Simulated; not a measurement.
# AlN/ScN superlattices of n and n bilayers along [0001]: modes against thickness

Aim: how do the zone-centre modes of AlN/ScN superlattices of n and n bilayers along [0001] change with n?

Main program and level: unnamed code; DFT PBEsol, scalar-relativistic, plane waves, PAW; PAW set soft_1.

Most raw output is cut from this account.

The structure was built from a prototype and need not be the compound's stable phase.

## 1. The structure

Symmetry: P3m1, No. 156, trigonal system. The conventional cell has a = 3.330 Å, b = 3.330 Å, c = 5.090 Å, α = 90.00°, β = 90.00°, γ = 120.00°. Nearest to Al lie 4 N at 1.92 to 2.02 Å. N has 1 Al at 1.92 Å and 3 Sc at 2.02 Å nearest. Nearest to Sc lie 4 N at 1.92 to 2.02 Å. Nearest to N lie 1 Sc at 1.92 Å and 3 Al at 2.02 Å. Farther neighbours and most contacts between anions are not listed.

## 2. First relaxation: n = 1

Cell and atoms are relaxed together, until forces and stress fall under their thresholds.

The cell for n = 1 and its atoms are relaxed.

input.yaml reads:

```yaml
crystal:
  lattice:
    - [3.33, 0.0, 0.0]
    - [-1.665, 2.88386, 0.0]
    - [0.0, 0.0, 5.09]
  atoms:
    - { symbol: Al, position: [0.333333, 0.666667, 0.0] }
    - { symbol: "N", position: [0.333333, 0.666667, 0.378] }
    - { symbol: Sc, position: [0.666667, 0.333333, 0.5] }
    - { symbol: "N", position: [0.666667, 0.333333, 0.878] }
kpoints:
  mp_grid: { grid: [9, 9, 6] }
hamiltonian:
  xc: pbesol
  pseudopotentials: { kind: paw, paw: { folder: soft_1 }, xc_functional: pbe }
scf:
  occupations: { method: gaussian, width: 0.02 }
output:
  forces: true
  stress: true
  eigenvalues: true
relax:
  adjacent_minimum: "off"
  f_tol: 0.004
  max_steps: 80
  cell: { stress_tol: 0.04 }
```

The run is started by

```console
$ dft run input.yaml --threads 8 --pin off --max-ram 20480MiB --backend cpu --events-out ev --progress --plain --runs-dir out
```

It took 7.3 s on 8 threads of Arm Neoverse V2, shared host; peak memory 0.47 GiB.

Relaxation path:

| step | energy less that of the first step (eV) | largest force component (eV/Å) | pressure (GPa) | volume (Å³) |
| --- | --- | --- | --- | --- |
| 1 | 0.0000 | 3.5094 | 3.19 | 48.88 |
| 2 | -0.2476 | 1.3762 | -0.39 | 49.28 |
| 3 | -0.3157 | 0.4210 | 0.44 | 48.91 |
| 4 | -0.3235 | 0.1375 | 0.24 | 48.92 |
| 5 | -0.3251 | 0.0374 | -0.08 | 48.99 |
| 6 | -0.3256 | 0.0190 | -0.03 | 48.94 |
| 7 | -0.3258 | 0.0005 | 0.00 | 48.92 |
| 8* | -0.3259 | 0.0005 | 0.00 | 48.92 |

Relaxation steps marked * repeat the geometry before them on a plane-wave basis chosen anew for their cell, so energy and pressure can jump there.

Forces are held to the 6 operations that the run works with; a distortion that breaks them can't arise in this run.

| conventional cell, symmetrised | before | after | change |
| --- | --- | --- | --- |
| a (Å) | 3.330 | 3.328 | -0.1 % |
| b (Å) | 3.330 | 3.328 | -0.1 % |
| c (Å) | 5.090 | 5.099 | +0.2 % |
| volume (Å³/atom) | 12.22 | 12.23 | +0.1 % |

The atoms that moved most (Å, as changes of fractional coordinates times the final cell):

| atom | dx | dy | dz | length |
| --- | --- | --- | --- | --- |
| N4 | 0.000 | 0.000 | 0.141 | 0.141 |
| Sc3 | 0.000 | 0.000 | -0.076 | 0.076 |
| N2 | 0.000 | 0.000 | -0.055 | 0.055 |
| Al1 | 0.000 | 0.000 | -0.010 | 0.010 |

The relaxed structure:

```cif
data_structure
_symmetry_space_group_name_H-M 'P 1'
_symmetry_Int_Tables_number 1
_cell_length_a 3.3282
_cell_length_b 3.3282
_cell_length_c 5.0992
_cell_angle_alpha 90.000
_cell_angle_beta 90.000
_cell_angle_gamma 120.000
_cell_volume 48.92
loop_
_atom_site_label
_atom_site_type_symbol
_atom_site_fract_x
_atom_site_fract_y
_atom_site_fract_z
_atom_site_occupancy
Al1 Al 0.33333 0.66667 0.99808 1
N2 N 0.33333 0.66667 0.36719 1
Sc3 Sc 0.66667 0.33333 0.48501 1
N4 N 0.66667 0.33333 0.90572 1
```

This step gave:

- pressure: 3.79e-4 GPa
- gap on the k-mesh: 3.260 eV
- volume per atom: 12.23 Å³

The relaxation ends at 12.23 Å³/atom.

## 3. A member of the series: n = 1

The relaxation for n = 1 is finished with tight tolerances.

input.yaml, the sections that differ from step 2:

```yaml
crystal:
  lattice:
    - [3.3281856051, 0.0, 0.0]
    - [-1.6640928026, 2.8822932826, 0.0]
    - [0.0, 0.0, 5.0992198491]
  atoms:
    - { symbol: Al, position: [0.3333333333, 0.6666666667, -0.0019242644] }
    - { symbol: "N", position: [0.3333333333, 0.6666666667, 0.3671949906] }
    - { symbol: Sc, position: [0.6666666667, 0.3333333333, 0.4850084669] }
    - { symbol: "N", position: [0.6666666667, 0.3333333333, 0.9057208069] }
scf:
  occupations: { method: fixed }
relax:
  adjacent_minimum: "off"
  f_tol: 0.001
  max_steps: 60
  cell: { stress_tol: 0.01 }
# kpoints, hamiltonian, output: as in step 2
```

Wall time 2 s (8 threads); peak memory 0.45 GiB.

Little changed from the start: no atom moved by 0.005 Å and no cell edge by 0.1 %.

The largest force component left is 0.48 meV/Å.

## 4. Zone-centre modes of the member: n = 1

The zone-centre modes follow for n = 1, with the response to a field.

input.yaml, the sections that differ from step 3:

```yaml
crystal:
  lattice:
    - [3.3281856051, 0.0, 0.0]
    - [-1.6640928026, 2.8822932825, 0.0]
    - [0.0, 0.0, 5.0992198491]
  atoms:
    - { symbol: Al, position: [0.3333333333, 0.6666666667, -0.0019242644] }
    - { symbol: "N", position: [0.3333333333, 0.6666666667, 0.3671949906] }
    - { symbol: Sc, position: [0.6666666667, 0.3333333333, 0.4850084669] }
    - { symbol: "N", position: [0.6666666667, 0.3333333333, 0.9057208069] }
output:
  eigenvalues: true
phonons:
  method: dfpt
  dielectric: true
  rigid_motions: translations
# kpoints, hamiltonian, scf: as in step 3
# relax: removed
```

Elapsed: 31 s, on 8 threads; peak memory 1 GiB; 3.7 min of CPU time.

This step gave:

| Property | Result |
| --- | --- |
| sum-rule residual before enforcement | 2.52e-4 eV/Å² |
| miss of the charge sum rule | 8.68e-4 e |
| estimated error of the dielectric tensor | 0.01770 |
| estimated error of the Born charges | 0.01223 e |
| point group | 3m |
| mean high-frequency dielectric constant | 5.930 |
| largest Born charge (third of the trace) | 3.152 e |
| mean static dielectric constant | 11.83 |
| top of the zone-centre spectrum with the field | 803.1 cm⁻¹ |
| highest mode at the zone centre of this cell (no LO-TO term) | 658.8 cm⁻¹ |
| lowest mode at the zone centre of this cell, translations apart | 209.3 cm⁻¹ |

Without the LO-TO term. Patterns of degenerate modes are one choice out of their space. Modes at Γ, with each element's share of the kinetic energy:

| mode | frequency (cm⁻¹) | symmetry | Al % | N % | Sc % |
| --- | --- | --- | --- | --- | --- |
| 1 | 0.0 | acoustic | 27 | 28 | 45 |
| 2 | 0.0 | acoustic | 27 | 28 | 45 |
| 3 | 0.0 | acoustic | 27 | 28 | 45 |
| 4 | 209.3 | E | 42 | 25 | 33 |
| 5 | 209.3 | E | 42 | 25 | 33 |
| 6 | 389.8 | A1 | 20 | 26 | 54 |
| 7 | 516.1 | E | 31 | 69 | 0 |
| 8 | 516.1 | E | 31 | 69 | 0 |
| 9 | 524.5 | A1 | 45 | 54 | 0 |
| 10 | 627.7 | E | 0 | 78 | 22 |
| 11 | 627.7 | E | 0 | 78 | 22 |
| 12 | 658.8 | A1 | 8 | 92 | 0 |

Displacements in mode 5 (209.3 cm⁻¹), the largest set to 1:
```
Al1  0.01  1.00  0.00
N2  -0.01 -0.60  0.00
Sc3 -0.01 -0.69  0.00
N4   0.01  0.90  0.00
```

Displacements in mode 7 (516.1 cm⁻¹), the largest set to 1:
```
Al1  0.00 -0.49  0.00
N2   0.00 -0.05  0.00
Sc3  0.00  0.00  0.00
N4   0.00  1.00  0.00
```

Levels of the cell without the LO-TO term. Infrared lines, with heights relative to the strongest:

| position (cm⁻¹) | label | relative intensity |
| --- | --- | --- |
| 209 | E | 0.0 |
| 390 | A1 | 21 |
| 516 | E | 62 |
| 524 | A1 | 52 |
| 628 | E | 100 |
| 659 | A1 | 11 |

Without the field, and with the three translations set apart, the lowest mode of the cell is real, 209 cm⁻¹, and the highest lies at 658.8 cm⁻¹.

## 5. First relaxation: n = 4

The cell for n = 4 and its atoms are relaxed.

System of this step: ScAlN2. The structure is trigonal, space group P3m1 (No. 156). Conventional cell: a = 3.330 Å, b = 3.330 Å, c = 20.360 Å, α = 90.00°, β = 90.00°, γ = 120.00°. Al has 4 N at 1.92 to 2.02 Å nearest. Nearest to N lie 4 Al at 1.92 to 2.02 Å. Nearest to Al lie 4 N at 1.92 to 2.02 Å. Nearest to N lie 4 Al at 1.92 to 2.02 Å. Farther neighbours and most contacts between anions are not listed.

input.yaml reads:

```yaml
crystal:
  lattice:
    - [3.33, 0.0, 0.0]
    - [-1.665, 2.88386, 0.0]
    - [0.0, 0.0, 20.36]
  atoms:
    - { symbol: Al, position: [0.333333, 0.666667, 0.0] }
    - { symbol: "N", position: [0.333333, 0.666667, 0.0945] }
    - { symbol: Al, position: [0.666667, 0.333333, 0.125] }
    - { symbol: "N", position: [0.666667, 0.333333, 0.2195] }
    - { symbol: Al, position: [0.333333, 0.666667, 0.25] }
    - { symbol: "N", position: [0.333333, 0.666667, 0.3445] }
    - { symbol: Al, position: [0.666667, 0.333333, 0.375] }
    - { symbol: "N", position: [0.666667, 0.333333, 0.4695] }
    - { symbol: Sc, position: [0.333333, 0.666667, 0.5] }
    - { symbol: "N", position: [0.333333, 0.666667, 0.5945] }
    - { symbol: Sc, position: [0.666667, 0.333333, 0.625] }
    - { symbol: "N", position: [0.666667, 0.333333, 0.7195] }
    - { symbol: Sc, position: [0.333333, 0.666667, 0.75] }
    - { symbol: "N", position: [0.333333, 0.666667, 0.8445] }
    - { symbol: Sc, position: [0.666667, 0.333333, 0.875] }
    - { symbol: "N", position: [0.666667, 0.333333, 0.9695] }
kpoints:
  mp_grid: { grid: [9, 9, 2] }
hamiltonian:
  xc: pbesol
  pseudopotentials: { kind: paw, paw: { folder: soft_1 }, xc_functional: pbe }
scf:
  occupations: { method: gaussian, width: 0.02 }
output:
  forces: true
  stress: true
  eigenvalues: true
relax:
  adjacent_minimum: "off"
  f_tol: 0.004
  max_steps: 80
  cell: { stress_tol: 0.04 }
```

It took 63 s on 8 threads; peak memory 0.94 GiB; 7.9 min of CPU time.

The steps of the relaxation:

| step | energy less that of the first step (eV) | largest force component (eV/Å) | pressure (GPa) | volume (Å³) |
| --- | --- | --- | --- | --- |
| 1 | 0.0000 | 3.3958 | 2.89 | 195.52 |
| 2 | -0.8490 | 1.4886 | -0.16 | 196.95 |
| 3 | -1.1824 | 0.7435 | 0.59 | 195.18 |
| 4 | -1.2389 | 0.2698 | 0.12 | 195.78 |
| 5 | -1.2423 | 0.2193 | 0.25 | 195.30 |
| 6 | -1.2540 | 0.0724 | 0.02 | 195.74 |
| 7 | -1.2545 | 0.0448 | -0.02 | 195.80 |
| 8 | -1.2546 | 0.0254 | 0.00 | 195.75 |
| 9 | -1.2546 | 0.0176 | 0.00 | 195.76 |
| 10 | -1.2547 | 0.0007 | 0.00 | 195.76 |
| 11* | -1.2569 | 0.0009 | 0.02 | 195.76 |
| 12 | -1.2570 | 0.0021 | 0.00 | 195.79 |
| 13* | -1.2570 | 0.0021 | 0.00 | 195.79 |

Relaxation steps marked * repeat the geometry before them on a plane-wave basis chosen anew for their cell, so energy and pressure can jump there.

Forces are held to the 6 operations that the run works with; a distortion that breaks them can't arise in this run.

| conventional cell, symmetrised | before | after | change |
| --- | --- | --- | --- |
| a (Å) | 3.330 | 3.293 | -1.1 % |
| b (Å) | 3.330 | 3.293 | -1.1 % |
| c (Å) | 20.360 | 20.845 | +2.4 % |
| volume (Å³/atom) | 12.22 | 12.24 | +0.1 % |

The atoms that moved most (Å, as changes of fractional coordinates times the final cell):

| atom | dx | dy | dz | length |
| --- | --- | --- | --- | --- |
| N16 | 0.000 | 0.000 | 0.438 | 0.438 |
| N8 | 0.000 | 0.000 | -0.391 | 0.391 |
| Sc9 | 0.000 | 0.000 | -0.362 | 0.362 |
| Al1 | 0.000 | 0.000 | 0.320 | 0.320 |
| Al7 | 0.000 | 0.000 | -0.302 | 0.302 |
| Sc15 | 0.000 | 0.000 | 0.273 | 0.273 |
| N2 | 0.000 | 0.000 | 0.247 | 0.247 |
| N10 | 0.000 | 0.000 | -0.219 | 0.219 |

Final coordinates:

```cif
data_structure
_symmetry_space_group_name_H-M 'P 1'
_symmetry_Int_Tables_number 1
_cell_length_a 3.2932
_cell_length_b 3.2932
_cell_length_c 20.8453
_cell_angle_alpha 90.000
_cell_angle_beta 90.000
_cell_angle_gamma 120.000
_cell_volume 195.79
loop_
_atom_site_label
_atom_site_type_symbol
_atom_site_fract_x
_atom_site_fract_y
_atom_site_fract_z
_atom_site_occupancy
Al1 Al 0.33333 0.66667 0.01533 1
N2 N 0.33333 0.66667 0.10637 1
Al3 Al 0.66667 0.33333 0.13018 1
N4 N 0.66667 0.33333 0.22141 1
Al5 Al 0.33333 0.66667 0.24555 1
N6 N 0.33333 0.66667 0.33671 1
Al7 Al 0.66667 0.33333 0.36051 1
N8 N 0.66667 0.33333 0.45075 1
Sc9 Sc 0.33333 0.66667 0.48264 1
N10 N 0.33333 0.66667 0.58399 1
Sc11 Sc 0.66667 0.33333 0.61782 1
N12 N 0.66667 0.33333 0.71908 1
Sc13 Sc 0.33333 0.66667 0.75287 1
N14 N 0.33333 0.66667 0.85415 1
Sc15 Sc 0.66667 0.33333 0.88811 1
N16 N 0.66667 0.33333 0.99053 1
```

This step gave:

```
pressure          : 0.001850 GPa
gap on the k-mesh : 2.640 eV
volume per atom   : 12.24 Å³
```

The relaxation ends at 12.24 Å³/atom.

## 6. A member of the series: n = 4

The relaxation for n = 4 is finished with tight tolerances.

input.yaml reads:

```yaml
crystal:
  lattice:
    - [3.2932202053, 0.0, 0.0]
    - [-1.6466101027, 2.8520123581, 0.0]
    - [0.0, 0.0, 20.8453252589]
  atoms:
    - { symbol: Al, position: [0.3333333333, 0.6666666667, 0.0153334577] }
    - { symbol: "N", position: [0.3333333333, 0.6666666667, 0.106369199] }
    - { symbol: Al, position: [0.6666666667, 0.3333333333, 0.1301801216] }
    - { symbol: "N", position: [0.6666666667, 0.3333333333, 0.2214066853] }
    - { symbol: Al, position: [0.3333333333, 0.6666666667, 0.2455482169] }
    - { symbol: "N", position: [0.3333333333, 0.6666666667, 0.3367148549] }
    - { symbol: Al, position: [0.6666666667, 0.3333333333, 0.3605073594] }
    - { symbol: "N", position: [0.6666666667, 0.3333333333, 0.450750267] }
    - { symbol: Sc, position: [0.3333333333, 0.6666666667, 0.4826413226] }
    - { symbol: "N", position: [0.3333333333, 0.6666666667, 0.5839851294] }
    - { symbol: Sc, position: [0.6666666667, 0.3333333333, 0.6178226539] }
    - { symbol: "N", position: [0.6666666667, 0.3333333333, 0.7190765819] }
    - { symbol: Sc, position: [0.3333333333, 0.6666666667, 0.7528692476] }
    - { symbol: "N", position: [0.3333333333, 0.6666666667, 0.854154153] }
    - { symbol: Sc, position: [0.6666666667, 0.3333333333, 0.8881135552] }
    - { symbol: "N", position: [0.6666666667, 0.3333333333, 0.9905271945] }
kpoints:
  mp_grid: { grid: [9, 9, 2] }
hamiltonian:
  xc: pbesol
  pseudopotentials: { kind: paw, paw: { folder: soft_1 }, xc_functional: pbe }
scf:
  occupations: { method: fixed }
output:
  forces: true
  stress: true
  eigenvalues: true
relax:
  adjacent_minimum: "off"
  f_tol: 0.001
  max_steps: 60
  cell: { stress_tol: 0.01 }
```

Run time: 20 s. Hardware: 8 threads; peak memory 0.93 GiB.

Little changed from the start: no atom moved by 0.005 Å and no cell edge by 0.1 %.

This step gave:

```
pressure : -2.57e-5 GPa
```

The largest force component left is 0.32 meV/Å.

[end of part 1 of 2]

[Logs are printed without paths, hosts, clocks, repeated set-up lines and the standing remarks that a program may print on its own settings, such as how far it seeks lower states.]

[Hosts, paths, dates, database ids (printed as entryN), source tags and the programs' standing remarks are cut or masked in the printed files.]
